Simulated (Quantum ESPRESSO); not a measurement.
# Band extrema and thermoelectric coefficients of GaAs, part 4 of 7

Wanted: the gap, valleys, effective masses and constant-relaxation-time transport of GaAs.

Quantum ESPRESSO 7.5; DFT PBEsol, scalar-relativistic, plane waves, GBRV ultrasoft pseudopotentials.

So far, gap on the ground-state mesh (eV): step 2 (a first look on a coarse mesh) 0.450; step 3 (relaxing the structure) 0.442. The relaxed cell has a = 5.656 Å (conventional setting).

## 5. Band mesh and path

A mesh of 18×18×18 points at fixed density shows where the extrema lie and feeds the interpolation.

The input, nscf.in:

```
&CONTROL
  verbosity = 'high'
  calculation = 'nscf'
  prefix      = 'x'
  outdir      = './tmp'
  pseudo_dir  = './pseudo'
/
&SYSTEM
  nbnd = 20
  ibrav       = 0
  nat         = 2
  ntyp        = 2
  ecutwfc     = 45.0
  ecutrho     = 270.0
  occupations = 'fixed'
/
&ELECTRONS
  diago_full_acc = .true.
  diago_thr_init = 1.0d-9
  conv_thr         = 1.0d-12
  mixing_beta      = 0.7
  electron_maxstep = 100
/
ATOMIC_SPECIES
 As     74.9216  As.upf
 Ga     69.7230  Ga.upf
CELL_PARAMETERS angstrom
     0.000000000    2.827986475    2.827986475
     2.827986475    0.000000000    2.827986475
     2.827986475    2.827986475    0.000000000
ATOMIC_POSITIONS crystal
 As     0.000000000   0.000000000   0.000000000
 Ga     0.250000000   0.250000000   0.250000000
K_POINTS automatic
 18 18 18 0 0 0
```

On the command line:

```console
$ OMP_NUM_THREADS=1 mpirun -n 4 pw.x -nk 4 -in nscf.in > nscf.out
```

The program printed:

```text
[banner, memory and clock lines left out]
Program PWSCF v.7.5

     Atomic positions and unit cell read from directory:
     ./tmp/x.save/

     Message from routine setup:
     using ibrav=0 with symmetry is DISCOURAGED, use correct ibrav instead

     G-vector sticks info

     bravais-lattice index     =            0
     lattice parameter (alat)  =       7.5577  a.u.
     unit-cell volume          =     305.2520 (a.u.)^3
     number of atoms/cell      =            2
     number of atomic types    =            2
     number of electrons       =        24.00
     number of Kohn-Sham states=           20
     kinetic-energy cutoff     =      45.0000  Ry
     charge density cutoff     =     270.0000  Ry
     Exchange-correlation= SLA  PW   PSX  PSC
                           (   1   4  10   8   0   0   0)

     celldm(1)=   7.557727  celldm(2)=   0.000000  celldm(3)=   0.000000
     celldm(4)=   0.000000  celldm(5)=   0.000000  celldm(6)=   0.000000

     crystal axes: (cart. coord. in units of alat)
               a(1) = (   0.000000   0.707107   0.707107 )
               a(2) = (   0.707107   0.000000   0.707107 )
               a(3) = (   0.707107   0.707107   0.000000 )

     reciprocal axes: (cart. coord. in units 2 pi/alat)
               b(1) = ( -0.707107  0.707107  0.707107 )
               b(2) = (  0.707107 -0.707107  0.707107 )
               b(3) = (  0.707107  0.707107 -0.707107 )

     PseudoPot. # 1 for As read from file:
     ./pseudo/As.upf
     Pseudo is Ultrasoft + core correction, Zval =  5.0
     Using radial grid of  875 points,  6 beta functions with:
                l(1) =   0
                l(2) =   0
                l(3) =   1
                l(4) =   1
                l(5) =   2
                l(6) =   2
     Q(r) pseudized with  8 coefficients,  rinner =    1.300   1.300   1.300
                                                       1.300   1.300

     PseudoPot. # 2 for Ga read from file:
     ./pseudo/Ga.upf
     Pseudo is Ultrasoft + core correction, Zval = 19.0
     Using radial grid of  871 points,  6 beta functions with:
                l(1) =   0
                l(2) =   0
                l(3) =   1
                l(4) =   1
                l(5) =   2
                l(6) =   2
     Q(r) pseudized with  8 coefficients,  rinner =    1.250   1.250   1.250
                                                       1.250   1.250

     atomic species   valence    mass     pseudopotential
     As                5.00    74.92160     As( 1.00)
     Ga               19.00    69.72300     Ga( 1.00)

     24 Sym. Ops. (no inversion) found

   Cartesian axes

     site n.     atom                  positions (alat units)
         1        As     tau(   1) = (   0.0000000   0.0000000   0.0000000  )
         2        Ga     tau(   2) = (   0.3535534   0.3535534   0.3535534  )

   Crystallographic axes

     site n.     atom                  positions (cryst. coord.)
         1        As     tau(   1) = (  0.0000000  0.0000000  0.0000000  )
         2        Ga     tau(   2) = (  0.2500000  0.2500000  0.2500000  )

     number of k points=   195
                       cart. coord. in units 2pi/alat
        k(    1) = (   0.0000000   0.0000000   0.0000000), wk =   0.0003429
        k(    2) = (   0.0392837   0.0392837  -0.0392837), wk =   0.0027435
        k(    3) = (   0.0785674   0.0785674  -0.0785674), wk =   0.0027435
        k(    4) = (   0.1178511   0.1178511  -0.1178511), wk =   0.0027435
        k(    5) = (   0.1571348   0.1571348  -0.1571348), wk =   0.0027435
        k(    6) = (   0.1964186   0.1964186  -0.1964186), wk =   0.0027435
        [...]

                       cryst. coord.
        k(    1) = (   0.0000000   0.0000000   0.0000000), wk =   0.0003429
        k(    2) = (  -0.0000000  -0.0000000   0.0555556), wk =   0.0027435
        k(    3) = (  -0.0000000  -0.0000000   0.1111111), wk =   0.0027435
        k(    4) = (   0.0000000   0.0000000   0.1666667), wk =   0.0027435
        k(    5) = (  -0.0000000  -0.0000000   0.2222222), wk =   0.0027435
        k(    6) = (  -0.0000000  -0.0000000   0.2777778), wk =   0.0027435
        [...]

     Dense  grid:    22995 G-vectors     FFT dimensions: (  40,  40,  40)

     Smooth grid:    12387 G-vectors     FFT dimensions: (  36,  36,  36)

     Dynamical RAM for                 wfc:       0.47 MB

     Dynamical RAM for     wfc (w. buffer):       0.47 MB

     Dynamical RAM for           str. fact:       0.70 MB

     Dynamical RAM for           local pot:       0.00 MB

     Dynamical RAM for          nlocal pot:       0.85 MB

     Dynamical RAM for                qrad:       2.64 MB

     Dynamical RAM for          rho,v,vnew:       2.52 MB

     Dynamical RAM for           G-vectors:       1.41 MB

     Dynamical RAM for          h,s,v(r/c):       0.07 MB

     Dynamical RAM for          <psi|beta>:       0.01 MB

     Dynamical RAM for                 psi:       0.95 MB

     Dynamical RAM for                hpsi:       0.95 MB

     Dynamical RAM for                spsi:       0.95 MB

     Dynamical RAM for      wfcinit/wfcrot:       0.96 MB

     Dynamical RAM for           addusdens:      16.66 MB

     The potential is recalculated from file :
     ./tmp/x.save/charge-density

     Starting wfcs are   16 randomized atomic wfcs +    4 random wfcs

     Band Structure Calculation
     Davidson diagonalization with overlap

     Computing kpt #:     1  of    49 on this pool

     Computing kpt #:     2  of    49 on this pool

     Computing kpt #:     3  of    49 on this pool

     Computing kpt #:     4  of    49 on this pool

     Computing kpt #:     5  of    49 on this pool

     Computing kpt #:     6  of    49 on this pool

     Computing kpt #:     7  of    49 on this pool

     Computing kpt #:     8  of    49 on this pool

     Computing kpt #:     9  of    49 on this pool

     Computing kpt #:    10  of    49 on this pool

     Computing kpt #:    11  of    49 on this pool

     Computing kpt #:    12  of    49 on this pool

     Computing kpt #:    13  of    49 on this pool

     Computing kpt #:    14  of    49 on this pool

     Computing kpt #:    15  of    49 on this pool

     Computing kpt #:    16  of    49 on this pool

[...]
Computing kpt #:    42  of    49 on this pool

     Computing kpt #:    43  of    49 on this pool

     Computing kpt #:    44  of    49 on this pool

     Computing kpt #:    45  of    49 on this pool

     Computing kpt #:    46  of    49 on this pool

     Computing kpt #:    47  of    49 on this pool

     Computing kpt #:    48  of    49 on this pool

     Computing kpt #:    49  of    49 on this pool

     ethr =  1.00E-09,  avg # of iterations = 36.9

     End of band structure calculation

          k = 0.0000 0.0000 0.0000 (  1471 PWs)   bands (ev):

   -86.9822 -86.9822 -86.9822  -7.5956  -7.5956  -7.5956  -7.5151  -7.5151
    -5.6088   7.1401   7.1401   7.1401   7.5820  10.8404  10.8404  10.8404
    14.5729  17.2726  17.2726  18.6231

          k = 0.0393 0.0393-0.0393 (  1516 PWs)   bands (ev):

   -86.9831 -86.9826 -86.9826  -7.5986  -7.5949  -7.5949  -7.5152  -7.5152
    -5.5720   6.3901   7.0873   7.0873   8.1733  10.8890  10.9192  10.9192
    14.7978  16.9555  16.9555  18.4038

          k = 0.0786 0.0786-0.0786 (  1528 PWs)   bands (ev):

   -86.9832 -86.9828 -86.9828  -7.6070  -7.5927  -7.5927  -7.5153  -7.5153
    -5.4631   5.4015   6.9468   6.9468   8.6255  11.1267  11.1267  11.1578
    15.3710  16.4793  16.4793  17.9989

          k = 0.1179 0.1179-0.1179 (  1537 PWs)   bands (ev):

   -86.9833 -86.9829 -86.9829  -7.6192  -7.5896  -7.5896  -7.5153  -7.5153
    -5.2864   4.4016   6.7574   6.7574   8.7158  11.3906  11.3906  11.7578
    15.9603  16.1478  16.1478  17.8550

     [... levels at further points cut ...]
          k =-0.7071 0.3143-0.0000 (  1568 PWs)   bands (ev):

   -86.9836 -86.9835 -86.9833  -7.6972  -7.5636  -7.5502  -7.5269  -7.5102
    -3.0336   0.4781   3.5971   3.7808  11.4084  11.4975  12.8863  13.3499
    18.1556  19.3843  20.3980  20.8635

     highest occupied, lowest unoccupied level (ev):     7.1401    7.5820

     XML data file, pseudopotentials, collected wavefunctions
```

Run time: 26 s. Hardware: 4 MPI ranks of Arm Neoverse V1, shared host; peak memory 0.08 GiB.

Numbers from this step:

```
gap on the band mesh : 0.4419 eV
```

## 6. Bands along a path

Eigenvalues along a path through the zone show the dispersion between the points of the mesh.

A path through the symmetry points, for the eye.

bands.in, as its differences from nscf.in of step 5:

```diff
@@ -2,3 +2,3 @@
   verbosity = 'high'
-  calculation = 'nscf'
+  calculation = 'bands'
   prefix      = 'x'
@@ -33,3 +33,12 @@
  Ga     0.250000000   0.250000000   0.250000000
-K_POINTS automatic
- 18 18 18 0 0 0
+K_POINTS crystal
+ 50
+   0.000000000  0.000000000  0.000000000 1
+  -0.062500000 -0.062500000  0.000000000 1
+  -0.125000000 -0.125000000  0.000000000 1
+  -0.187500000 -0.187500000  0.000000000 1
+  -0.250000000 -0.250000000  0.000000000 1
+  -0.312500000 -0.312500000  0.000000000 1
+  -0.375000000 -0.375000000  0.000000000 1
+  -0.437500000 -0.437500000  0.000000000 1
+      [... 42 more points cut here ...]
```

On the command line:

```console
$ OMP_NUM_THREADS=1 mpirun -n 4 pw.x -nk 4 -in bands.in > bands.out
```

The program printed:

```text
[banner, memory and clock lines left out]
Program PWSCF v.7.5

     Atomic positions and unit cell read from directory:
     ./tmp/x.save/

     Message from routine setup:
     using ibrav=0 with symmetry is DISCOURAGED, use correct ibrav instead

     G-vector sticks info

     bravais-lattice index     =            0
     lattice parameter (alat)  =       7.5577  a.u.
     unit-cell volume          =     305.2520 (a.u.)^3
     number of atoms/cell      =            2
     number of atomic types    =            2
     number of electrons       =        24.00
     number of Kohn-Sham states=           20
     kinetic-energy cutoff     =      45.0000  Ry
     charge density cutoff     =     270.0000  Ry
     Exchange-correlation= SLA  PW   PSX  PSC
                           (   1   4  10   8   0   0   0)

     celldm(1)=   7.557727  celldm(2)=   0.000000  celldm(3)=   0.000000
     celldm(4)=   0.000000  celldm(5)=   0.000000  celldm(6)=   0.000000

     crystal axes: (cart. coord. in units of alat)
               a(1) = (   0.000000   0.707107   0.707107 )
               a(2) = (   0.707107   0.000000   0.707107 )
               a(3) = (   0.707107   0.707107   0.000000 )

     reciprocal axes: (cart. coord. in units 2 pi/alat)
               b(1) = ( -0.707107  0.707107  0.707107 )
               b(2) = (  0.707107 -0.707107  0.707107 )
               b(3) = (  0.707107  0.707107 -0.707107 )

     PseudoPot. # 1 for As read from file:
     ./pseudo/As.upf
     Pseudo is Ultrasoft + core correction, Zval =  5.0
     Using radial grid of  875 points,  6 beta functions with:
                l(1) =   0
                l(2) =   0
                l(3) =   1
                l(4) =   1
                l(5) =   2
                l(6) =   2
     Q(r) pseudized with  8 coefficients,  rinner =    1.300   1.300   1.300
                                                       1.300   1.300

     PseudoPot. # 2 for Ga read from file:
     ./pseudo/Ga.upf
     Pseudo is Ultrasoft + core correction, Zval = 19.0
     Using radial grid of  871 points,  6 beta functions with:
                l(1) =   0
                l(2) =   0
                l(3) =   1
                l(4) =   1
                l(5) =   2
                l(6) =   2
     Q(r) pseudized with  8 coefficients,  rinner =    1.250   1.250   1.250
                                                       1.250   1.250

     atomic species   valence    mass     pseudopotential
     As                5.00    74.92160     As( 1.00)
     Ga               19.00    69.72300     Ga( 1.00)

     24 Sym. Ops. (no inversion) found

   Cartesian axes

     site n.     atom                  positions (alat units)
         1        As     tau(   1) = (   0.0000000   0.0000000   0.0000000  )
         2        Ga     tau(   2) = (   0.3535534   0.3535534   0.3535534  )

   Crystallographic axes

     site n.     atom                  positions (cryst. coord.)
         1        As     tau(   1) = (  0.0000000  0.0000000  0.0000000  )
         2        Ga     tau(   2) = (  0.2500000  0.2500000  0.2500000  )

     number of k points=    50
                       cart. coord. in units 2pi/alat
        k(    1) = (   0.0000000   0.0000000   0.0000000), wk =   0.0400000
        k(    2) = (   0.0000000   0.0000000  -0.0883883), wk =   0.0400000
        k(    3) = (   0.0000000   0.0000000  -0.1767767), wk =   0.0400000
        k(    4) = (  -0.0000000   0.0000000  -0.2651650), wk =   0.0400000
        k(    5) = (   0.0000000   0.0000000  -0.3535534), wk =   0.0400000
        k(    6) = (   0.0000000  -0.0000000  -0.4419417), wk =   0.0400000
        [...]

                       cryst. coord.
        k(    1) = (   0.0000000   0.0000000   0.0000000), wk =   0.0400000
        k(    2) = (  -0.0625000  -0.0625000   0.0000000), wk =   0.0400000
        k(    3) = (  -0.1250000  -0.1250000   0.0000000), wk =   0.0400000
        k(    4) = (  -0.1875000  -0.1875000   0.0000000), wk =   0.0400000
        k(    5) = (  -0.2500000  -0.2500000   0.0000000), wk =   0.0400000
        k(    6) = (  -0.3125000  -0.3125000   0.0000000), wk =   0.0400000
        [...]

     Dense  grid:    22995 G-vectors     FFT dimensions: (  40,  40,  40)

     Smooth grid:    12387 G-vectors     FFT dimensions: (  36,  36,  36)

     Dynamical RAM for                 wfc:       0.47 MB

     Dynamical RAM for     wfc (w. buffer):       0.47 MB

     Dynamical RAM for           str. fact:       0.70 MB

     Dynamical RAM for           local pot:       0.00 MB

     Dynamical RAM for          nlocal pot:       0.85 MB

     Dynamical RAM for                qrad:       2.64 MB

     Dynamical RAM for          rho,v,vnew:       2.52 MB

     Dynamical RAM for           G-vectors:       1.41 MB

     Dynamical RAM for          h,s,v(r/c):       0.07 MB

     Dynamical RAM for          <psi|beta>:       0.01 MB

     Dynamical RAM for                 psi:       0.95 MB

     Dynamical RAM for                hpsi:       0.95 MB

     Dynamical RAM for                spsi:       0.95 MB

     Dynamical RAM for      wfcinit/wfcrot:       0.96 MB

     Dynamical RAM for           addusdens:      16.66 MB

     The potential is recalculated from file :
     ./tmp/x.save/charge-density

     Starting wfcs are   16 randomized atomic wfcs +    4 random wfcs

     Band Structure Calculation
     Davidson diagonalization with overlap

     Computing kpt #:     1  of    13 on this pool

     Computing kpt #:     2  of    13 on this pool

     Computing kpt #:     3  of    13 on this pool

     Computing kpt #:     4  of    13 on this pool

     Computing kpt #:     5  of    13 on this pool

     Computing kpt #:     6  of    13 on this pool

     Computing kpt #:     7  of    13 on this pool

     Computing kpt #:     8  of    13 on this pool

     Computing kpt #:     9  of    13 on this pool

     Computing kpt #:    10  of    13 on this pool

     Computing kpt #:    11  of    13 on this pool

     Computing kpt #:    12  of    13 on this pool

     Computing kpt #:    13  of    13 on this pool

     ethr =  1.00E-09,  avg # of iterations = 39.8

     End of band structure calculation

          k = 0.0000 0.0000 0.0000 (  1471 PWs)   bands (ev):

   -86.9822 -86.9822 -86.9822  -7.5956  -7.5956  -7.5956  -7.5151  -7.5151
    -5.6088   7.1401   7.1401   7.1401   7.5820  10.8404  10.8404  10.8404
    14.5729  17.2726  17.2726  18.6231

          k = 0.0000 0.0000-0.0884 (  1519 PWs)   bands (ev):

   -86.9832 -86.9826 -86.9826  -7.6017  -7.5938  -7.5938  -7.5158  -7.5146
    -5.5468   6.2147   6.9406   6.9406   8.4952  10.6150  11.1162  11.1162
    14.9397  16.3590  17.3370  18.7578

          k = 0.0000 0.0000-0.1768 (  1531 PWs)   bands (ev):

   -86.9832 -86.9829 -86.9829  -7.6176  -7.5886  -7.5886  -7.5181  -7.5132
    -5.3640   5.1211   6.4770   6.4770   9.4599  10.1660  11.8066  11.8066
    15.0930  15.9123  17.5300  19.1634

          k =-0.0000 0.0000-0.2652 (  1535 PWs)   bands (ev):

   -86.9832 -86.9829 -86.9829  -7.6389  -7.5807  -7.5807  -7.5220  -7.5110
    -5.0691   4.0534   5.9418   5.9418   9.4769  10.3184  12.7138  12.7138
    14.3596  17.1128  17.8510  19.8425

     [... levels at further points cut ...]
          k = 0.0000 0.0000-0.7071 (  1588 PWs)   bands (ev):

   -86.9838 -86.9837 -86.9837  -7.7098  -7.5455  -7.5455  -7.5415  -7.5017
    -3.0913   0.2960   4.4502   4.4502   8.4920   8.7120  17.2922  17.2922
    18.0071  20.3871  20.5171  20.5171

     XML data file, pseudopotentials, collected wavefunctions
```

Run time: 7.9 s. Hardware: 4 MPI ranks; peak memory 0.08 GiB.

The electronic bands at the labelled points (eV, zero at the Fermi or highest occupied level of the dense run; v1 is the highest filled band, c1 the lowest empty one):

```
    point     v3     v2     v1    c1    c2     c3     c4
        Γ   0.00   0.00   0.00  0.44  3.70   3.70   3.70
  halfway  -4.11  -1.70  -1.70  1.90  3.20   6.59   6.59
        X  -6.84  -2.69  -2.69  1.35  1.57  10.15  10.15
  halfway  -6.79  -3.23  -2.58  1.55  2.49   9.16   9.40
        U  -6.66  -3.90  -2.27  1.87  4.57   7.90   8.04
jump to K  -6.66  -3.90  -2.27  1.87  4.57   7.90   8.04
  halfway  -4.58  -2.47  -0.68  2.65  4.68   4.78   5.57
        Γ   0.00   0.00   0.00  0.44  3.70   3.70   3.70
  halfway  -4.17  -0.68  -0.68  1.38  4.57   4.57   5.88
        L  -6.67  -1.14  -1.14  0.93  4.59   4.59   7.61
  halfway  -6.51  -3.26  -1.95  2.98  4.08   6.31   7.63
        W  -6.66  -3.57  -3.38  4.59  4.63   5.36   5.95
  halfway  -6.76  -3.17  -3.07  2.46  2.69   8.10   8.30
        X  -6.84  -2.69  -2.69  1.35  1.57  10.15  10.15
```

The electronic bands as a text plot (rows in eV, shown from -6.8 to 3.7 only):

```
    3.5 |++                          +++               +    +
    3.0 |  +++++        +                             +
    2.6 |       ++     +    +++++                    +       +
    2.2 |  +++    +        +     ++++                         +
    1.7 |     ++++ ++++++++              +++        +          ++
    1.3 | +       +++++              +  +   +++   ++            +
    0.8 |                                      +++
    0.4 |+                            ++
    0.0 |**                        ********
   -0.5 |  **                   ***        **
   -0.9 | *                   **   ***  *    ****
   -1.4 |    *              **                   ****
   -1.8 |     **           *     **      **          **
   -2.2 |  **   ***      **        **               *  *
   -2.7 |          ******       *                    *  *      **
   -3.1 |    *         *      **           *          *  *  ***
   -3.5 |               *   **   **                    ******
   -4.0 |     **         ***                *
   -4.4 |                       *
   -4.9 |       **
   -5.3 |                     **             **
   -5.7 |         *                            *
   -6.2 |                   **
   -6.6 |          *********                    *****************
         Γ           X  U|K            Γ         L        W     X
```

On this path the gap is direct, 0.44 eV, with the valence top at Γ and the conduction bottom at Γ.

(Continued in part 5 of 7.)

[Launcher and loader lines and one remark on files are left out of these logs.]

[Logs are printed without paths, hosts, clocks, repeated set-up lines and the standing remarks that a program may print on its own settings, such as how far it seeks lower states.]

[Hosts, paths, dates, database ids (printed as entryN), source tags and the programs' standing remarks are cut or masked in the printed files.]
